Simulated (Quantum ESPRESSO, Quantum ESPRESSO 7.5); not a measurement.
# Mg(0001), 4 layers: test of the smearing

Which setting serves for Mg(0001), 4 layers? The runs below step through one kind of setting.

Calculated with Quantum ESPRESSO 7.5; plane-wave DFT, PBE, GBRV ultrasoft pseudopotentials.

### Step 1. The starting structure

The cell holds 4 atoms: 4 Mg. Its edges and angles: a = 3.210 Å, b = 3.210 Å, c = 23.820 Å, α = 90.0°, β = 90.0°, γ = 60.0°. It derives from Mg. Vacuum lies along c.

### Step 2. Self-consistent run: mv smearing, 0.01 Ry

The first run is the reference of the series.

c0.in reads:

```
&control
  prefix = 'c0'
  outdir = './out'
  pseudo_dir = './pseudo'
  calculation = 'scf'
  tprnfor = .true.
/
&system
  ibrav = 0
  nat = 4
  ntyp = 1
  ecutwfc = 40
  ecutrho = 200
  occupations = 'smearing'
  smearing = 'mv'
  degauss = 0.01
  assume_isolated = 'esm'
  esm_bc = 'bc1'
/
&electrons
  conv_thr = 1e-07
  mixing_beta = 0.4
  electron_maxstep = 120
  mixing_mode = 'local-TF'
/
ATOMIC_SPECIES
  Mg  24.3050  mg_pbe_v1.4.uspp.F.UPF
CELL_PARAMETERS angstrom
  3.21000000000000 0.00000000000000 0.00000000000000
  1.60500000000000 2.77994154614805 0.00000000000000
  0.00000000000000 0.00000000000000 23.81956000000000
ATOMIC_POSITIONS crystal
  Mg  0.666666666700 0.666666666700 -0.164141571045
  Mg  0.000000000000 0.000000000000 -0.054713857015
  Mg  0.666666666700 0.666666666700 0.054713857015
  Mg  0.000000000000 0.000000000000 0.164141571045
K_POINTS automatic
  12 12 1 0 0 0
```

On the command line:

```bash
OMP_NUM_THREADS=1 mpirun -n 4 pw.x -nk 4 -in c0.in > c0.out
```

Output:

```text
Program PWSCF v.7.5 starts
[citation notice left out]

     Parallel version (MPI & OpenMP), running on       4 processor cores
     Number of MPI processes:                 4
     Threads/MPI process:                     1

     MPI processes distributed on     1 nodes
[...]
Current dimensions of program PWSCF are:
     Max number of different atomic species (ntypx) = 10
     Max number of k-points (npk) =  40000
     Max angular momentum in pseudopotentials (lmaxx) =  4
     Message from routine setup:
     using ibrav=0 with symmetry is DISCOURAGED, use correct ibrav instead

     K-points division:     npool     =       4
     Subspace diagonalization in iterative solution of the eigenvalue problem:
     a serial algorithm will be used

     G-vector sticks info
     --------------------
     sticks:   dense  smooth     PW     G-vecs:    dense   smooth      PW
     Sum         511     409    121                68669    49021    8633

     Using Slab Decomposition

     bravais-lattice index     =            0
     lattice parameter (alat)  =       6.0660  a.u.
     unit-cell volume          =    1434.4025 (a.u.)^3
     number of atoms/cell      =            4
     number of atomic types    =            1
     number of electrons       =        40.00
     number of Kohn-Sham states=           24
     kinetic-energy cutoff     =      40.0000  Ry
     charge density cutoff     =     200.0000  Ry
     scf convergence threshold =      1.0E-07
     mixing beta               =       0.4000
     number of iterations used =            8  local-TF  mixing
     Exchange-correlation=  SLA  PW   PBX  PBC
                           (   1   4   3   4   0   0   0)

     Effective Screening Medium Method
     =================================
     Boundary Conditions: Vacuum-Slab-Vacuum
     total charge in unit cell        =   0.0000
     grid points for fit at edges     =        4

     celldm(1)=   6.066021  celldm(2)=   0.000000  celldm(3)=   0.000000
     celldm(4)=   0.000000  celldm(5)=   0.000000  celldm(6)=   0.000000

     crystal axes: (cart. coord. in units of alat)
               a(1) = (   1.000000   0.000000   0.000000 )
               a(2) = (   0.500000   0.866025   0.000000 )
               a(3) = (   0.000000   0.000000   7.420424 )

     reciprocal axes: (cart. coord. in units 2 pi/alat)
               b(1) = (  1.000000 -0.577350  0.000000 )
               b(2) = (  0.000000  1.154701  0.000000 )
               b(3) = (  0.000000  0.000000  0.134763 )

     PseudoPot. # 1 for Mg read from file:
     ./pseudo/mg_pbe_v1.4.uspp.F.UPF
     Pseudo is Ultrasoft, Zval = 10.0
     Generated by new atomic code, or converted to UPF format
     Using radial grid of  821 points,  7 beta functions with:
                l(1) =   0
                l(2) =   0
                l(3) =   0
                l(4) =   1
                l(5) =   1
                l(6) =   2
                l(7) =   2
     Q(r) pseudized with  8 coefficients,  rinner =    1.200   1.200   1.200
                                                       1.200   1.200

     atomic species   valence    mass     pseudopotential
     Mg               10.00    24.30500     Mg( 1.00)

     12 Sym. Ops., with inversion, found ( 6 have fractional translation)

   Cartesian axes

     site n.     atom                  positions (alat units)
         1        Mg     tau(   1) = (   1.0000000   0.5773503  -1.2180000  )
         2        Mg     tau(   2) = (   0.0000000   0.0000000  -0.4060000  )
         3        Mg     tau(   3) = (   1.0000000   0.5773503   0.4060000  )
         4        Mg     tau(   4) = (   0.0000000   0.0000000   1.2180000  )

     number of k points=    19  Marzari-Vanderbilt smearing, width (Ry)=  0.0100
                       cart. coord. in units 2pi/alat
        k(    1) = (   0.0000000   0.0000000   0.0000000), wk =   0.0138889
        k(    2) = (   0.0000000   0.0962250   0.0000000), wk =   0.0833333
        k(    3) = (   0.0000000   0.1924501   0.0000000), wk =   0.0833333
        k(    4) = (   0.0000000   0.2886751   0.0000000), wk =   0.0833333
        k(    5) = (   0.0000000   0.3849002   0.0000000), wk =   0.0833333
        k(    6) = (   0.0000000   0.4811252   0.0000000), wk =   0.0833333
        k(    7) = (   0.0000000  -0.5773503   0.0000000), wk =   0.0416667
        k(    8) = (   0.0833333   0.1443376   0.0000000), wk =   0.0833333
        k(    9) = (   0.0833333   0.2405626   0.0000000), wk =   0.1666667
        k(   10) = (   0.0833333   0.3367877   0.0000000), wk =   0.1666667
[...]
k(   19) = (   0.3333333  -0.5773503   0.0000000), wk =   0.0277778

     Dense  grid:    68669 G-vectors     FFT dimensions: (  27,  27, 216)

     Smooth grid:    49021 G-vectors     FFT dimensions: (  27,  27, 192)

     Estimated max dynamical RAM per process >     118.16 MB

     Estimated total dynamical RAM >     422.35 MB

     Initial potential from superposition of free atoms

     starting charge      38.7991, renormalised to      40.0000

     negative rho (up, down):  6.451E-04 0.000E+00
     Starting wfcs are   20 randomized atomic wfcs +    4 random wfcs

     total cpu time spent up to now is        1.5 secs

     per-process dynamical memory:    58.9 Mb

     Self-consistent Calculation

     iteration #  1     ecut=    40.00 Ry     beta= 0.40
     Davidson diagonalization with overlap
     c_bands:  1 eigenvalues not converged
     ethr =  1.00E-02,  avg # of iterations = 18.4

     negative rho (up, down):  6.173E-04 0.000E+00

     total cpu time spent up to now is        8.0 secs

     total energy              =    -501.34408336 Ry
     estimated scf accuracy    <       0.51422210 Ry

     iteration #  2     ecut=    40.00 Ry     beta= 0.40
[...]
negative rho (up, down):  6.276E-03 0.000E+00

[...]
total energy              =    -501.17732192 Ry
     estimated scf accuracy    <       0.28977435 Ry

     iteration #  3     ecut=    40.00 Ry     beta= 0.40
[...]
negative rho (up, down):  1.060E-02 0.000E+00

[...]
total energy              =    -501.22466539 Ry
     estimated scf accuracy    <       0.02423226 Ry

     iteration #  4     ecut=    40.00 Ry     beta= 0.40
[...]
c_bands:  1 eigenvalues not converged
     c_bands:  1 eigenvalues not converged
     c_bands:  4 eigenvalues not converged
[...]
negative rho (up, down):  1.343E-02 0.000E+00

[...]
total energy              =    -501.24605059 Ry
     estimated scf accuracy    <       0.00843289 Ry

     iteration #  5     ecut=    40.00 Ry     beta= 0.40
[...]
c_bands:  1 eigenvalues not converged
     c_bands:  1 eigenvalues not converged
[...]
negative rho (up, down):  1.329E-02 0.000E+00

[...]
total energy              =    -501.24650983 Ry
     estimated scf accuracy    <       0.00245861 Ry

     iteration #  6     ecut=    40.00 Ry     beta= 0.40
[...]
c_bands:  1 eigenvalues not converged
     c_bands:  1 eigenvalues not converged
     c_bands:  1 eigenvalues not converged
     c_bands:  1 eigenvalues not converged
[...]
negative rho (up, down):  9.914E-03 0.000E+00

[...]
total energy              =    -501.24712092 Ry
     estimated scf accuracy    <       0.00072163 Ry

     iteration #  7     ecut=    40.00 Ry     beta= 0.40
[...]
c_bands:  1 eigenvalues not converged
     c_bands:  2 eigenvalues not converged
     c_bands:  1 eigenvalues not converged
     c_bands:  1 eigenvalues not converged
[...]
negative rho (up, down):  6.175E-03 0.000E+00

[...]
total energy              =    -501.24755469 Ry
     estimated scf accuracy    <       0.00025696 Ry

     iteration #  8     ecut=    40.00 Ry     beta= 0.40
[...]
c_bands:  1 eigenvalues not converged
     c_bands:  2 eigenvalues not converged
     c_bands:  1 eigenvalues not converged
     c_bands:  2 eigenvalues not converged
[...]
negative rho (up, down):  2.246E-03 0.000E+00

[...]
total energy              =    -501.24786164 Ry
     estimated scf accuracy    <       0.00051890 Ry

     iteration #  9     ecut=    40.00 Ry     beta= 0.40
[...]
c_bands:  2 eigenvalues not converged
     c_bands:  2 eigenvalues not converged
     c_bands:  1 eigenvalues not converged
     c_bands:  2 eigenvalues not converged
[...]
negative rho (up, down):  1.552E-03 0.000E+00

[...]
total energy              =    -501.24804929 Ry
     estimated scf accuracy    <       0.00004838 Ry

     iteration # 10     ecut=    40.00 Ry     beta= 0.40
[...]
c_bands:  2 eigenvalues not converged
[...]
negative rho (up, down):  1.989E-04 0.000E+00

[...]
total energy              =    -501.24841030 Ry
     estimated scf accuracy    <       0.00002235 Ry

     iteration # 11     ecut=    40.00 Ry     beta= 0.40
[...]
negative rho (up, down):  5.296E-05 0.000E+00

[...]
total energy              =    -501.24847570 Ry
     estimated scf accuracy    <       0.00000052 Ry

     iteration # 12     ecut=    40.00 Ry     beta= 0.40
[...]
c_bands:  2 eigenvalues not converged
[...]
negative rho (up, down):  6.445E-05 0.000E+00

[...]
total energy              =    -501.24847336 Ry
     estimated scf accuracy    <       0.00000110 Ry

     iteration # 13     ecut=    40.00 Ry     beta= 0.40
[...]
c_bands:  1 eigenvalues not converged
[...]
negative rho (up, down):  4.767E-05 0.000E+00

[...]
total energy              =    -501.24848776 Ry
     estimated scf accuracy    <       0.00000075 Ry

     iteration # 14     ecut=    40.00 Ry     beta= 0.40
[...]
c_bands:  1 eigenvalues not converged
[...]
negative rho (up, down):  4.017E-05 0.000E+00

[...]
End of self-consistent calculation

          k = 0.0000 0.0000 0.0000 (  6031 PWs)   bands (ev):

   -80.0404 -80.0404 -79.7512 -79.7499 -46.8288 -46.8288 -46.7867 -46.7867
   -46.7867 -46.7867 -46.5353 -46.5200 -46.5067 -46.5067 -46.5043 -46.5043
   -10.3701  -9.6035  -8.3067  -6.5424  -4.7861  -2.5875  -0.9949   0.0316

          k = 0.0000 0.0962 0.0000 (  6077 PWs)   bands (ev):

   -80.0403 -80.0403 -79.7511 -79.7498 -46.8286 -46.8286 -46.7882 -46.7882
   -46.7870 -46.7870 -46.5349 -46.5201 -46.5080 -46.5071 -46.5058 -46.5047
   -10.2346  -9.4688  -8.1732  -6.4095  -4.6600  -2.4599  -0.8637   0.2252

          k = 0.0000 0.1925 0.0000 (  6099 PWs)   bands (ev):

   -80.0400 -80.0400 -79.7507 -79.7495 -46.8281 -46.8281 -46.7922 -46.7922
   -46.7881 -46.7881 -46.5339 -46.5207 -46.5117 -46.5098 -46.5082 -46.5055
    -9.8291  -9.0659  -7.7739  -6.0126  -4.2814  -2.0826  -0.4792   0.6176

          k = 0.0000 0.2887 0.0000 (  6105 PWs)   bands (ev):

   -80.0395 -80.0395 -79.7502 -79.7492 -46.8274 -46.8274 -46.7977 -46.7977
   -46.7894 -46.7894 -46.5325 -46.5224 -46.5160 -46.5150 -46.5098 -46.5068
    -9.1574  -8.3986  -7.1129  -5.3587  -3.6505  -1.4967   0.0811   0.2687

          k = 0.0000 0.3849 0.0000 (  6130 PWs)   bands (ev):

   -80.0391 -80.0391 -79.7496 -79.7488 -46.8268 -46.8268 -46.8032 -46.8032
   -46.7908 -46.7908 -46.5314 -46.5259 -46.5200 -46.5184 -46.5114 -46.5080
    -8.2258  -7.4731  -6.1983  -4.4714  -2.7699  -2.0161  -1.2948  -0.4215

          k = 0.0000 0.4811 0.0000 (  6150 PWs)   bands (ev):

   -80.0388 -80.0388 -79.7492 -79.7486 -46.8262 -46.8262 -46.8073 -46.8073
   -46.7918 -46.7918 -46.5311 -46.5294 -46.5225 -46.5199 -46.5125 -46.5090
    -7.0428  -6.3003  -5.0570  -4.0808  -3.1677  -3.0620  -1.9494  -1.5892

[...]
the Fermi energy is    -3.8225 ev

!    total energy              =    -501.24849088 Ry
     estimated scf accuracy    <       0.00000004 Ry
     smearing contrib. (-TS)   =       0.00005563 Ry
     internal energy E=F+TS    =    -501.24854651 Ry

     The total energy is F=E-TS. E is the sum of the following terms:
     one-electron contribution =    3619.73180097 Ry
     hartree contribution      =   -1832.57012759 Ry
     xc contribution           =     -67.39972189 Ry
     ewald contribution        =   -2221.01049800 Ry

     convergence has been achieved in  14 iterations

     Forces acting on atoms (cartesian axes, Ry/au):

     atom    1 type  1   force =     0.00000000    0.00000000   -0.00242865
     atom    2 type  1   force =     0.00000000    0.00000000    0.00179071
     atom    3 type  1   force =     0.00000000    0.00000000   -0.00179071
     atom    4 type  1   force =     0.00000000    0.00000000    0.00242865

     Total force =     0.004267     Total SCF correction =     0.000351

[...]
=------------------------------------------------------------------------------=
   JOB DONE.
=------------------------------------------------------------------------------=
[...]
```

Wall time 81 s (4 MPI ranks of Arm Neoverse N1, shared host); peak memory 0.49 GiB; 5.4 min of CPU time.

Read from the output:

```
free energy                                                    : -6819.8331 eV
Fermi energy                                                   : -3.822 eV
vacuum line at the lower end of the cell, over the Fermi level : 3.823 eV
vacuum line at the upper end of the cell, over the Fermi level : 3.823 eV
```

The potential energy, planar mean oscillates, so the rows of the table below give means over windows of 1 Å about each position, cut where the curve ends. Its maxima inside the range that stand out by 2 % of the span (Å: eV): -2.6: 0.969, 0.0: 1.02, 2.6: 0.969. Its minima: -3.9: -10.9, -1.3: -10.8, 1.3: -10.8, 3.9: -10.9.

Electrostatic potential energy of an electron; zero at the Fermi level. The potential energy, planar mean by z; means over each step:

```csv
z (Å),"potential energy, planar mean (eV)"
-11,3.82
-10,3.82
-9,3.82
-8,3.82
-7,3.77
-6,3.38
-5,0.486
-4,-8.38
-3,-1.09
-2,-2.89
-1,-7.01
0,0.302
1,-7.01
2,-2.89
3,-1.09
4,-8.38
5,0.486
6,3.38
7,3.77
8,3.82
9,3.82
10,3.82
11,3.82
```

The program's own clock; routines nest. Time by routine:

```csv
routine,wall time (s),calls
PWSCF,80.68,1
electrons,78.72,1
c_bands,58.31,14
cegterg,49.55,70
h_psi,39.28,977
fftw,35.22,14862
vloc_psi,34.01,977
mix_rho,10.08,14
sum_band,7.02,14
ffts,6.8,1618
calbec,3.16,1067
add_vuspsi,2.65,977
s_psi,2.54,977
h_psi:calbec,2.52,977
```

The vacuum levels are read from the outermost 0.7 Å of the cell on either side.

The run needed 14 iterations to bring the estimated error under 1e-07 Ry; the largest force on any atom, held or free, is 0.06 eV/Å.

Inside the slab this potential holds the local part of the pseudopotentials, which can be repulsive at the nuclei; only its value in the vacuum has a meaning of its own.

### Step 3. Self-consistent run: mv smearing, 0.02 Ry

c1.in, as its differences from the input of step 2:

```diff
@@ -1,3 +1,3 @@
 &control
-  prefix = 'c0'
+  prefix = 'c1'
   outdir = './out'
@@ -15,3 +15,3 @@
   smearing = 'mv'
-  degauss = 0.01
+  degauss = 0.02
   assume_isolated = 'esm'
```

On the command line:

```bash
OMP_NUM_THREADS=1 mpirun -n 4 pw.x -nk 4 -in c1.in > c1.out
```

Output:

```text
[banner, memory and clock lines left out]
Program PWSCF v.7.5 starts
[...]
Message from routine setup:
[...]
number of electrons       =        40.00
     number of Kohn-Sham states=           24
     kinetic-energy cutoff     =      40.0000  Ry
     charge density cutoff     =     200.0000  Ry
[...]
number of k points=    19  Marzari-Vanderbilt smearing, width (Ry)=  0.0200
[...]
Dense  grid:    68669 G-vectors     FFT dimensions: (  27,  27, 216)
[...]
negative rho (up, down):  6.451E-04 0.000E+00
     Starting wfcs are   20 randomized atomic wfcs +    4 random wfcs
[...]
negative rho (up, down):  5.066E-04 0.000E+00
[...]
estimated scf accuracy    <       0.51465731 Ry
[...]
negative rho (up, down):  6.423E-03 0.000E+00
[...]
estimated scf accuracy    <       0.29168399 Ry
[...]
negative rho (up, down):  8.876E-03 0.000E+00
[...]
estimated scf accuracy    <       0.02482300 Ry
[...]
negative rho (up, down):  8.447E-03 0.000E+00
[...]
estimated scf accuracy    <       0.00719531 Ry
[...]
negative rho (up, down):  7.861E-03 0.000E+00
[...]
estimated scf accuracy    <       0.00123921 Ry
[...]
negative rho (up, down):  5.680E-03 0.000E+00
[...]
estimated scf accuracy    <       0.00043415 Ry
[...]
negative rho (up, down):  4.378E-03 0.000E+00
[...]
estimated scf accuracy    <       0.00011043 Ry
[...]
negative rho (up, down):  2.219E-03 0.000E+00
[...]
estimated scf accuracy    <       0.00018177 Ry
[...]
negative rho (up, down):  1.508E-03 0.000E+00
[...]
estimated scf accuracy    <       0.00001985 Ry
[...]
negative rho (up, down):  3.440E-04 0.000E+00
[...]
estimated scf accuracy    <       0.00003215 Ry
[...]
negative rho (up, down):  6.307E-05 0.000E+00
[...]
estimated scf accuracy    <       0.00000333 Ry
[...]
negative rho (up, down):  4.887E-05 0.000E+00
[...]
estimated scf accuracy    <       0.00000010 Ry
[...]
negative rho (up, down):  4.692E-05 0.000E+00
[...]
estimated scf accuracy    <       0.00000023 Ry
[...]
negative rho (up, down):  4.023E-05 0.000E+00
[...]
the Fermi energy is    -3.7833 ev
!    total energy              =    -501.24874663 Ry
     estimated scf accuracy    <       0.00000003 Ry
     smearing contrib. (-TS)   =      -0.00105118 Ry
     internal energy E=F+TS    =    -501.24769545 Ry
[...]
one-electron contribution =    3619.64879056 Ry
     hartree contribution      =   -1832.48607292 Ry
     xc contribution           =     -67.39991509 Ry
     ewald contribution        =   -2221.01049800 Ry
     convergence has been achieved in  14 iterations
[...]
Total force =     0.003061     Total SCF correction =     0.000551
[...]
```

The job ended after 79 s (4 MPI ranks; peak memory 0.47 GiB; 5.3 min of CPU time).

Numbers from this step:

| Property | Result |
| --- | --- |
| free energy | -6819.8366 eV |
| Fermi energy | -3.783 eV |
| vacuum line at the lower end of the cell, over the Fermi level | 3.783 eV |
| vacuum line at the upper end of the cell, over the Fermi level | 3.783 eV |

The program's own clock; routines nest. Time by routine:

```
     routine  wall time (s)  calls
       PWSCF           78.7      1
   electrons          76.71      1
     c_bands          57.14     14
     cegterg           47.7     70
       h_psi          37.73    949
        fftw          33.89  15070
    vloc_psi          32.64    949
     mix_rho           9.73     14
    sum_band           6.63     14
        ffts           6.58   1628
      calbec           3.08   1039
  add_vuspsi           2.55    949
       s_psi           2.48    949
h_psi:calbec           2.45    949
```

Counted from each run's own zero (the Fermi level), the vacuum level differs from the first run's by -39 meV.

[end of part 1 of 3]

[Logs are printed without paths, hosts, clocks, repeated set-up lines and the standing remarks that a program may print on its own settings, such as how far it seeks lower states.]

[Hosts, paths, dates, database ids (printed as entryN), source tags and the programs' standing remarks are cut or masked in the printed files.]

[Maps of the electrostatic potential energy from the unnamed code leave out the sawtooth potential of an applied field or a dipole correction, so their vacuum need not be flat; planar profiles and work functions include it.]
